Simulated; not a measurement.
## A low-energy model for Rb2LiCoBr6 (double perovskite) (Fm-3m): bands, U and J

Wanted: the parameters of a Hubbard-Kanamori model for Rb2LiCoBr6 (double perovskite) (Fm-3m).

Main program and level: unnamed code; non-magnetic LDA, then constrained RPA, plane waves, PAW.

The structure was built from a prototype and need not be the compound's stable phase.

## 1. Starting point

It takes space group Fm-3m (No. 225, cubic). Conventional cell: a = 10.002 Å, b = 10.002 Å, c = 10.002 Å, α = 90.00°, β = 90.00°, γ = 90.00°. Nearest to Rb lie 12 Br at 3.54 Å. Nearest to Co lie 6 Br at 2.37 Å. Nearest to Li lie 6 Br at 2.63 Å. Br has 1 Co at 2.37 Å and 1 Li at 2.63 Å and 4 Rb at 3.54 Å nearest. Farther neighbours and most contacts between anions are not listed.

The structure was relaxed with LDA. The structure type comes from a generator and need not be one that this composition takes. The structure was generated from a model, not taken from a measurement. The runs that relaxed it are not among those shown. The program's search for lower electronic states was switched off, so nothing shows that the state found is the lowest. The default PAW set here is soft_2. Its files were made with PBE.

## 2. LDA bands and orbital weights

This step: DFT, LDA, plane waves, PAW.

input.yaml reads:

```yaml
crystal:
  lattice:
    - [5.00094514, 0.0, 5.00094514]
    - [5.00094514, 5.00094514, 0.0]
    - [0.0, 5.00094514, 5.00094514]
  atoms:
    - { symbol: Rb, position: [0.25, 0.25, 0.25] }
    - { symbol: Rb, position: [0.75, 0.75, 0.75] }
    - { symbol: Co, position: [0.0, 0.0, 0.0] }
    - { symbol: Li, position: [0.5, 0.5, 0.5] }
    - { symbol: Br, position: [0.2365966959, 0.2365966959, 0.7634033041] }
    - { symbol: Br, position: [0.7634033041, 0.7634033041, 0.2365966959] }
    - { symbol: Br, position: [0.2365966959, 0.7634033041, 0.2365966959] }
    - { symbol: Br, position: [0.7634033041, 0.2365966959, 0.7634033041] }
    - { symbol: Br, position: [0.7634033041, 0.2365966959, 0.2365966959] }
    - { symbol: Br, position: [0.2365966959, 0.7634033041, 0.7634033041] }
kpoints:
  mp_grid: { grid: [4, 4, 4] }
  band_path:
    path:
      - [[0.0, 0.0, 0.0], [0.5, 0.0, 0.5], [0.625, 0.25, 0.625]]
      - [[0.375, 0.375, 0.75], [0.0, 0.0, 0.0], [0.5, 0.5, 0.5], [0.5, 0.25, 0.75], [0.5, 0.0, 0.5]]
    npoints: 10
hamiltonian:
  xc: lda
scf:
  occupations: { method: gaussian, width: 0.08 }
  n_extra_bands: 19
  max_iter: 150
  lower_state_search: "off"
output:
  eigenvalues: true
  forces: true
  stress: true
  fatbands: true
  write_density: true
  write_potential: true
  elf: true
  volumetric_format: npy
```

The run is started by

```console
$ dft run input.yaml --threads 8 --pin off --max-ram 14745MiB --backend cpu --events-out ev --progress --plain --runs-dir out
```

Numbers of over 12 decimals in the logs are rounded to 6 here.

The program printed:

```text
scf.n_extra_bands = 19 over 40 filled bands (N_el = 80.0): the run solves 59 bands
Engine: dft, aarch64-unknown-linux-gnu
Pseudopotentials: kind: paw
Pseudopotential: Rb, paw, valence charge 9, recommended cutoff 420 eV (normal), Rb.paw
Pseudopotential: Co, paw, valence charge 17, recommended cutoff 420 eV (normal), Co.paw
Pseudopotential: Li, paw, valence charge 3, recommended cutoff 420 eV (normal), Li.paw
Pseudopotential: Br, paw, valence charge 7, recommended cutoff 420 eV (normal), Br.paw
Functional definition: SPW92
  exchange = slater_x
  correlation = pw_c
Crystal: 10 atoms, lattice volume = 250.142 Å³
Basis set: ecut = 420 eV, 4909 PW (Γ)
Bands: 59, of which v1, the nominal top of the filled ones, is band 40 counted from 1 (39 counted from 0)
Symmetry: 48 space group operations
Space group: Fm-3m (ITA 225), of the structure as read, at distance tolerance 6.3e-5 Å
k-points: 8 of 64
Non-local potential: Rb, projectors of the file, l = 0: 3, l = 1: 2, l = 2: 2
Non-local potential: Co, projectors of the file, l = 0: 3, l = 1: 2, l = 2: 3, l = 3: 1
Non-local potential: Li, projectors of the file, l = 0: 3, l = 1: 2, l = 2: 1
Non-local potential: Br, projectors of the file, l = 0: 2, l = 1: 2, l = 2: 2
PAW form: soft (Blöchl's): semilocal exchange-correlation on the pseudo side does not see the compensation charge
PAW frozen core: Rb, regenerated for the run's functional, and the local potential with it (the file was generated under x = pbe(κ = 0.804, μ = 0.219515), c = pbe(β = 0.066725))
PAW frozen core: Co, regenerated for the run's functional, and the local potential with it (the file was generated under x = pbe(κ = 0.804, μ = 0.219515), c = pbe(β = 0.066725))
PAW frozen core: Br, regenerated for the run's functional, and the local potential with it (the file was generated under x = pbe(κ = 0.804, μ = 0.219515), c = pbe(β = 0.066725))
PAW one-centre angular grid: Rb, 110 points (default); XC on 64 Gauss nodes
PAW one-centre angular grid: Co, 590 points (default); XC on 64 Gauss nodes
PAW one-centre angular grid: Li, 110 points (default); XC on 64 Gauss nodes
PAW one-centre angular grid: Br, 110 points (default); XC on 64 Gauss nodes
Initial density: superposition of atomic densities (neutral atoms: chi_scale 0, normalization atom), corrected by the library's trained network
Initial wavefunctions: pseudopotential atomic-orbital guess
Functional: x = slater, c = lda
SCF iter   1: F=—  HF=-27780.413103 eV  |F-HF|=—  |Δ(HF+E_count)|=         —  Δρ=5.32e-3  dr2=7.29e-2  ethr=1.77e-3  ⟨swp⟩=8.4  Hψ=2450  notcnv=0  defer=45
preconditioner: auto → Resta (q_TF=auto, 2.256 Å⁻¹)  ε∞=3.4  [insulator: Δε(μ)=0.439 eV  Ē_g=12.350 eV  σ=0.080 eV  W_gap=1.00  n_scr=58 (ndim 8)  ℏωp=19.1 eV  f_vac=0.006  D(μ)=0.00/eV (n_scr^D=0)  ε∞_Penn≈3.4]
SCF iter   2: F=—  HF=-27780.404254 eV  |F-HF|=—  |Δ(HF+E_count)|=   8.85e-3  Δρ=3.21e-3  dr2=2.84e-2  ethr=9.11e-5  ⟨swp⟩=2.0  Hψ=851  notcnv=0  defer=59
SCF iter   3: F=—  HF=-27780.399996 eV  |F-HF|=—  |Δ(HF+E_count)|=   4.26e-3  Δρ=4.27e-4  dr2=2.10e-4  ethr=3.55e-5  ⟨swp⟩=2.0  Hψ=387  notcnv=0  defer=59
SCF iter   4: F=—  HF=-27780.399970 eV  |F-HF|=—  |Δ(HF+E_count)|=   2.53e-5  Δρ=1.33e-4  dr2=3.94e-5  ethr=2.62e-7  ⟨swp⟩=2.0  Hψ=696  notcnv=0  defer=59
SCF iter   5: F=—  HF=-27780.399789 eV  |F-HF|=—  |Δ(HF+E_count)|=   1.82e-4  Δρ=5.09e-5  dr2=4.68e-6  ethr=4.92e-8  ⟨swp⟩=2.0  Hψ=528  notcnv=0  defer=59
SCF iter   6: F=—  HF=-27780.399788 eV  |F-HF|=—  |Δ(HF+E_count)|=   6.81e-7  Δρ=7.75e-6  dr2=2.98e-7  ethr=5.85e-9  ⟨swp⟩=2.0  Hψ=625  notcnv=0  defer=59
SCF iter   7: F=-27780.399788 eV  HF=-27780.399788 eV  |F-HF|=1.57e-8  |Δ(HF+E_count)|=   3.69e-8  Δρ=2.43e-6  dr2=1.99e-8  ethr=1.25e-10  ⟨swp⟩=21.1  Hψ=4103  notcnv=0
SCF 1 converged in 7 iterations: F = -27780.399788 eV  dr2 = 1.99e-8
  greatest PAW one-centre occupation: 1.001 electrons in one spin orbital (limit 2), on the Co atom at site 2 (counted from 0), in its partial waves of l = 1
NSCF: frozen V_eff on 62 k-points
SCF converged after 7 iterations
Free energy (F): -27780.399788 eV
Harris-Foulkes:  -27780.399788 eV  (|F-HF|=1.57e-8)
Internal energy: -27780.399778 eV  (E = F + TS)
E sigma→0 (E₀):  -27780.399783 eV
Entropy (-TS):   -0.000010 eV (-0.001 meV/atom)
Fermi energy:    4.820256 eV
--- Per-component energies (eV) ---
  E_band       = -721.281744
  E_kinetic    = 1671.021457
  E_local      = -7717.893360  (includes V_loc(G=0)·N_el)
  E_nonlocal   = 1215.867304
  E_hartree    = 2944.321664
  E_xc         = -1997.590662
  E_vxc        = -1125.301504  (∫ρ·V_xc dr)
  E_paw        = -19483.028007  (= ΣΔE_a)
  E_vpaw       = -653.627978  (= ΣTr[D̂ρ^β])
  E_aug_tail   = 0.000005  (compensation charges beyond the density's cutoff)
  E_ewald      = -4415.298016
  E_core_change = 2.199837  (= ΣΔE_core)
  E_smearing   = -0.000010  (= −TS)
  E_closure    = 0.000000  (closes the sum)
  Σ components = -27780.399788   (vs F -27780.399788, Δ=0.00e0)
--- Forces (eV/Å), atoms counted from 1 ---
  atom   1  Rb     0.00000000     0.00000000     0.00000000
  atom   2  Rb    -0.00000000     0.00000000     0.00000000
  atom   3  Co    -0.00000000     0.00000000     0.00000000
  atom   4  Li     0.00000000    -0.00000000     0.00000000
  atom   5  Br    -0.00038242     0.00000000    -0.00000000
  atom   6  Br     0.00038242    -0.00000000     0.00000000
  atom   7  Br     0.00000000     0.00000000    -0.00038242
  atom   8  Br     0.00000000    -0.00000000     0.00038242
  atom   9  Br    -0.00000000    -0.00038242     0.00000000
  atom  10  Br     0.00000000     0.00038242    -0.00000000
  max |Σ_I F_I| component: 3.33e-17 eV/Å
--- Stress (GPa, compression-positive) ---
       -0.013307      -0.000000      -0.000000
       -0.000000      -0.013307      -0.000000
       -0.000000       0.000000      -0.013307
  P = ⅓ Tr σ = -0.0133 GPa (-0.133 kbar)
--- Band table (eV; the first three rows and the last of 8) ---
  k-point 0: bands = [... 36 lower, 4.2320, 4.4463, 4.4463, 4.4463, 6.1232, 6.1232, 8.8467, 9.1255, ... 15 higher]
  k-point 1: bands = [... 36 lower, 4.2690, 4.2996, 4.3566, 4.3566, 5.8485, 5.8485, 9.3258, 9.8478, ... 15 higher]
  k-point 2: bands = [... 36 lower, 4.0002, 4.2931, 4.4028, 4.4028, 5.6718, 5.6718, 9.9104, 10.6046, ... 15 higher]
  k-point 7: bands = [... 36 lower, 3.9163, 4.4516, 4.4516, 4.6016, 5.3446, 5.7424, 10.9692, 11.5835, ... 15 higher]
```

It took 13 s on 8 threads of Arm Neoverse N1, shared host; peak memory 1.1 GiB.

Numbers from this step:

- pressure: -0.01331 GPa
- filled bands: 40
- gap: 0.4133 eV
- valence top at: X
- conduction bottom at: X
- least direct gap: 0.4133 eV

The gap is direct, at (0.500, 0.000, 0.500).

Electronic bands along the path, in eV, zero at the Fermi level:

```tsv
point	band 37	band 38	band 39	band 40	band 41	band 42	band 43	band 44
Γ	-0.59	-0.37	-0.37	-0.37	1.30	1.30	4.03	4.31
halfway	-0.64	-0.39	-0.33	-0.33	0.61	1.29	4.73	5.32
X	-0.67	-0.41	-0.22	-0.22	0.20	1.28	6.20	6.31
halfway	-0.61	-0.48	-0.23	-0.22	0.27	1.21	6.23	6.28
U	-0.65	-0.53	-0.26	-0.25	0.43	1.05	5.91	6.42
jump to K	-0.65	-0.53	-0.26	-0.25	0.43	1.05	5.91	6.42
halfway	-0.62	-0.45	-0.41	-0.41	0.87	1.01	4.73	5.36
Γ	-0.59	-0.37	-0.37	-0.37	1.30	1.30	4.03	4.31
halfway	-0.55	-0.52	-0.46	-0.46	1.03	1.03	4.51	5.03
L	-0.82	-0.53	-0.42	-0.42	0.85	0.85	5.09	5.78
halfway	-0.88	-0.42	-0.39	-0.29	0.66	0.89	5.49	6.18
W	-0.90	-0.37	-0.37	-0.22	0.52	0.92	6.15	6.76
halfway	-0.58	-0.51	-0.26	-0.22	0.33	1.14	6.22	6.37
X	-0.67	-0.41	-0.22	-0.22	0.20	1.28	6.20	6.31
```

Of the projections kept (Co 3d, Br 4p), the largest for each band there; the rest of the weight can lie on other orbitals:

```tsv
point	band 37	band 38	band 39	band 40	band 41	band 42	band 43	band 44
Γ	Co 3d 0.82	Br 4p 1.00	Br 4p 1.00	Br 4p 1.00	Br 4p 0.51	Br 4p 0.51	Br 4p 0.02	-
X	Co 3d 0.86	Br 4p 1.00	Co 3d 0.72	Co 3d 0.72	Co 3d 0.62	Br 4p 0.51	Br 4p 0.07	Br 4p 0.02
U	Br 4p 0.98	Co 3d 0.78	Co 3d 0.71	Co 3d 0.72	Co 3d 0.56	Co 3d 0.48	Br 4p 0.07	Br 4p 0.07
K	Br 4p 0.98	Co 3d 0.78	Co 3d 0.71	Co 3d 0.72	Co 3d 0.56	Co 3d 0.48	Br 4p 0.07	Br 4p 0.07
Γ	Co 3d 0.82	Br 4p 1.00	Br 4p 1.00	Br 4p 1.00	Br 4p 0.51	Br 4p 0.51	Br 4p 0.02	-
L	Br 4p 1.00	Co 3d 0.81	Co 3d 0.77	Co 3d 0.77	Co 3d 0.48	Co 3d 0.48	Br 4p 0.08	Br 4p 0.06
```

Valence density in the ac plane of the conventional cell at fractional y = 0.000, with atoms of Co and Li and Br within 0.2 Å of it. It is the smooth field of the valence electrons, not physical close to the nuclei.

Ten steps, logarithmic in the rise over the least value, from '_' (0 e/Å³) to '@' (37 e/Å³), each cell a mean:
```
%%**::..::::::::::::____..==++::____..::::::::::::..==%%
==::......::::::::..________..________..::::::::....::--
....______........______________________......______....
::::..__________________........__________________....::
::::::..______________..::::::::..________________..::::
__::::..______________::::::..::::..______________::--..
::::::..______________::::::..::::..______________..::::
::::..________________..::::::::::..______________....::
..______________________..::::....______________________
__________....::....____........____....::::..__________
::..____..::::::::::....--++**==....::::::::::..______::
**--____..::::..::::::..==@@@@##::..::::....::::____..++
++::____..::::::::::::..==%%%%**::..::::::::::::____..==
..________..::::::::....::--==::......::::::::..________
____________......______........______........__________
....__________________....::::::..__________________....
::::..________________..::::::::::..______________..::::
..::::..______________::--..__::::..______________::::::
..::::..______________..::::::::::..______________::::::
::::::..______________....::::::..________________..::::
::....______________________..______________________..::
....____....::::..____________________....::....____....
**==....::::::::::..______::::..____..::::::::::....--++
@@##::..::::....::::____..++**--____..::::..::::::..==@@
```
Columns run along a (10.0 Å), rows up along c (10.0 Å), edges of the conventional cell, whose origin can differ from the input's. Atoms in or near the plane, at fractional coordinates: Co at (0.00, 0.00), Co at (0.50, 0.50), Li at (0.00, 0.50), Li at (0.50, 0.00), Br at (0.24, 0.00), Br at (0.74, 0.50), Br at (0.26, 0.50), Br at (0.76, 0.00), Br at (0.00, 0.24), Br at (0.50, 0.74), Br at (0.00, 0.76), Br at (0.50, 0.26).

Electrostatic potential energy in the ac plane of the conventional cell at fractional y = 0.000, with atoms of Co and Li and Br within 0.2 Å of it. With pseudopotentials it is smooth inside the atoms' cores, unlike the true potential.

Ten even steps from '0' (-72 eV) to '9' (10 eV), each cell a mean:
```
1378720038998657899610048852
5789864579999888999864589986
8999999999999999999999999998
6799999999999989999999999986
0279999999997436899999999851
0169999999984001699999999830
0379999999983001699999999951
6799999999996324899999999987
9999999999999888999999999999
9999998889999888999988999999
7899973136996435898422589987
4689850004884112686100279975
5789961004885213787200389986
8899986458998657898645799998
9999999999999889999999999999
8999999999998667999999999999
3689999999985102799999999974
0169999999983001699999999840
0169999999995103799999999830
2489999999998767999999999963
8899999999999999999999999998
8899998899999999999988899998
3589842258998778999731369964
1268610027997546898500048841
```
Columns run along a (10.0 Å; values clipped at the 3rd and 97th percentile), rows up along c (10.0 Å), edges of the conventional cell, whose origin can differ from the input's. Atoms in or near the plane, at fractional coordinates: Co at (0.00, 0.00), Co at (0.50, 0.50), Li at (0.00, 0.50), Li at (0.50, 0.00), Br at (0.24, 0.00), Br at (0.74, 0.50), Br at (0.26, 0.50), Br at (0.76, 0.00), Br at (0.00, 0.24), Br at (0.50, 0.74), Br at (0.00, 0.76), Br at (0.50, 0.26).

## 3. Constrained RPA: Co eg, bands c1 to c2, 2×2×2 mesh, medium accuracy

Constrained RPA screens the interaction with every transition except those inside the target bands, which a later many-body model would treat itself.

This step: constrained RPA on LDA, plane waves, PAW.

input.yaml, the sections that differ from step 2:

```yaml
kpoints:
  mp_grid: { grid: [4, 4, 4] }
output:
  crpa:
    kmesh: [2, 2, 2]
    target_bands: [c1, c2]
    projections: [{ species: Co, l: d, shell: 3, orbitals: [dz2, dx2-y2] }]
  local_orbitals:
    kmesh: [4, 4, 4]
    orbitals: [{ species: Co, l: d, shell: 3, orbitals: [dz2, dx2-y2] }]
    window: { bands: [c1, c2] }
    seedname: lo
# crystal, hamiltonian, scf: as in step 2
```

The program printed:

```text
[...]
Crystal: 10 atoms, lattice volume = 250.142 Å³
Basis set: ecut = 420 eV, 4909 PW (Γ)
Bands: 59, of which v1, the nominal top of the filled ones, is band 40 counted from 1 (39 counted from 0)
Symmetry: 48 space group operations
[...]
k-points: 8 of 64
[...]
SCF iter   1: F=—  HF=-27780.412927 eV  |F-HF|=—  |Δ(HF+E_count)|=         —  Δρ=5.32e-3  dr2=7.29e-2  ethr=1.77e-3  ⟨swp⟩=8.4  Hψ=2450  notcnv=0  defer=45
[...]
SCF iter   7: F=-27780.399788 eV  HF=-27780.399788 eV  |F-HF|=1.65e-8  |Δ(HF+E_count)|=   3.74e-8  Δρ=2.45e-6  dr2=2.07e-8  ethr=1.25e-10  ⟨swp⟩=14.1  Hψ=2105  notcnv=0
SCF 1 converged in 7 iterations: F = -27780.399788 eV  dr2 = 2.07e-8
[...]
NSCF: frozen V_eff on 11 k-points
[...]
cRPA screening: q 1/8
cRPA screening: q 2/8
cRPA screening: q 6/8 (q-point 4)
SCF converged after 7 iterations
Free energy (F): -27780.399788 eV
[...]
Internal energy: -27780.399778 eV  (E = F + TS)
E sigma→0 (E₀):  -27780.399783 eV
Entropy (-TS):   -0.000010 eV (-0.001 meV/atom)
Fermi energy:    4.820257 eV
[...]
--- Band table (eV; the first three rows and the last of 8) ---
  k-point 0: bands = [... 36 lower, 4.2320, 4.4463, 4.4463, 4.4463, 6.1232, 6.1232, 8.8467, 9.1255, ... 15 higher]
  k-point 1: bands = [... 36 lower, 4.2690, 4.2996, 4.3566, 4.3566, 5.8485, 5.8485, 9.3258, 9.8478, ... 15 higher]
  k-point 2: bands = [... 36 lower, 4.0002, 4.2931, 4.4028, 4.4028, 5.6718, 5.6718, 9.9104, 10.6046, ... 15 higher]
  k-point 7: bands = [... 36 lower, 3.9163, 4.4516, 4.4516, 4.6016, 5.3446, 5.7424, 10.9692, 11.5835, ... 15 higher]
--- cRPA (band scheme, projected local orbitals): target bands 41..42 (1-based), 2 Wannier function(s), 2×2×2 mesh, 84 bands' worth read of 89 solved, ecut_chi 136.0 eV, v(q+G=0) probe_charge, pair densities all_electron ---
  χ-basis size per q: N_G = 886..934
  window electrons = 0.0000, filled by tetrahedron_uncorrected; constrained ε̄⁻¹(q = 0, 0) head = 0.183942; min gauge Gram eig = 0.4639
  Kanamori averages over each shell's own Wannier functions (sites counted from 0, functions from 1):
    Site 2, 3D, 2 of 5 d orbitals (Wannier functions 1, 2; wannier90's mr 1, 4):
      screened: U = 1.8901 eV, U' = 1.2934 eV, J = 0.2983 eV
      screened, to within: U = 3.6e-3 eV, U' = 3.6e-3 eV, J = 4.3e-4 eV
      bare: V = 12.0998 eV, V' = 11.0810 eV, J = 0.5094 eV
  Hermiticity witness max|P − P†| over intra, direct and exchange elements: 5.33e-15 eV (screened), 1.78e-15 eV (bare)
  Reality witness max|Im| over intra, direct and exchange elements: 8.72e-18 eV (screened), 5.43e-17 eV (bare)
```

Elapsed: 26 s, on 8 threads; peak memory 1.4 GiB; 3 min of CPU time.

Numbers from this step:

```
U                                                 : 1.890 eV
U prime (inter-orbital)                           : 1.293 eV
J                                                 : 0.2983 eV
bare V                                            : 12.10 eV
bare J                                            : 0.5094 eV
stated bound on U                                 : 0.003534 eV
U over bare V                                     : 0.1562
electrons in the window                           : 0
head of the constrained inverse dielectric matrix : 0.1839
least eigenvalue of the projection's overlap      : 0.4639
target functions                                  : 2
bands in the sums                                 : 84
r.m.s. miss of the model bands                    : 0.002552 eV
width of the target bands                         : 1.106 eV
weight of the projected orbitals in the window    : 0.5040
```

On the Co eg shell, screening brings the on-site interaction from 12.1 eV down to U = 1.89 eV.

Kanamori averages over each shell's functions. Crpa shells, by row:

```tsv
site	element	shell	orbitals	U (eV)	U' (eV)	J (eV)	bare V (eV)	bare V' (eV)	bare J (eV)	bound on U (eV)
3	Co	3D	2	1.89	1.293	0.2983	12.1	11.08	0.5094	0.003534
```

Density-density elements U_iijj, eV. U matrix, by row:

```tsv
orbital	Co3 dz2	Co3 dx2-y2
Co3 dz2	1.89	1.293
Co3 dx2-y2	1.293	1.89
```

Exchange elements U_ijji, eV. J matrix, by row:

```tsv
orbital	Co3 dz2	Co3 dx2-y2
Co3 dz2	-	0.298
Co3 dx2-y2	0.298	-
```

Projected local orbitals of the target window. The electronic bands at the labelled points (eV, zero at the Fermi level; # counts the bands kept):

```tsv
point	#1	#2
Γ	1.30	1.30
halfway	0.61	1.29
X	0.20	1.28
halfway	0.26	1.21
U	0.43	1.04
jump to K	0.43	1.04
halfway	0.87	1.01
Γ	1.30	1.30
halfway	1.03	1.03
L	0.85	0.85
halfway	0.66	0.90
W	0.52	0.92
halfway	0.33	1.14
X	0.20	1.28
```

The same for Kohn-Sham, solved directly:

```tsv
point	#1	#2
Γ	1.30	1.30
X	0.20	1.28
U	0.43	1.05
K	0.43	1.05
Γ	1.30	1.30
L	0.85	0.85
W	0.52	0.92
X	0.20	1.28
```

The first set of electronic bands as a text plot (rows in eV):

```
    1.3 |**************              ****                      **
    1.2 |                           *    *
    1.2 |              *          ***     *                   *
    1.1 |  *            *
    1.1 |                *       *         *                 *
    1.0 |                 *       **        *               *
    1.0 |   *                   *
    1.0 |                  *     *           *             *
    0.9 |                      *              *       *****
    0.9 |                   *   *              *******
    0.8 |                    ***                  **
    0.8 |    **              **                     *
    0.7 |                                            *
    0.7 |                   *                         *
    0.6 |      *                                       *
    0.6 |                                               *
    0.5 |                  *                             **
    0.5 |                                                  *
    0.5 |       *         *
    0.4 |                *                                  *
    0.4 |        *                                           *
    0.3 |               *
    0.3 |         **   *                                      *
    0.2 |           ***                                        **
         Γ           X  U|K            Γ         L        W     X
```

Onsite levels, by row:

```tsv
orbital	level less Fermi level (eV)
Co3 dz2	0.8411
Co3 dx2-y2	0.8411
```

Largest distinct elements between sites. Hoppings, by row:

```tsv
from	to	cell	distance (Å)	t (eV)
Co3 dx2-y2	Co3 dx2-y2	0 -1 0	7.072	0.0988
Co3 dz2	Co3 dz2	0 -1 1	7.072	0.0652
Co3 dz2	Co3 dx2-y2	0 -1 1	7.072	-0.0583
Co3 dz2	Co3 dz2	0 -1 0	7.072	-0.0358
Co3 dz2	Co3 dz2	1 -1 1	10	0.011
Co3 dz2	Co3 dx2-y2	1 -1 -1	10	0.0073
Co3 dx2-y2	Co3 dx2-y2	2 0 -2	14.14	0.0068
Co3 dx2-y2	Co3 dx2-y2	-1 1 -1	10	-0.0058
Co3 dz2	Co3 dz2	-2 0 0	14.14	0.0045
Co3 dz2	Co3 dz2	0 -2 0	14.14	-0.0025
Co3 dx2-y2	Co3 dx2-y2	0 -1 1	7.072	-0.0021
Co3 dx2-y2	Co3 dx2-y2	1 0 1	12.25	0.0017
```

(Continued in part 2 of 2.)

[Paths, hosts, dates, memory and timing lines, banners, echoed tables and standing remarks are left out of the program output.]

[Logs are printed without paths, hosts, clocks, repeated set-up lines and the standing remarks that a program may print on its own settings, such as how far it seeks lower states.]

[Runs of the session that timed out or met a known fault of the program may be left out.]

[Hosts, paths, dates, database ids (printed as entryN), source tags and the programs' standing remarks are cut or masked in the printed files.]
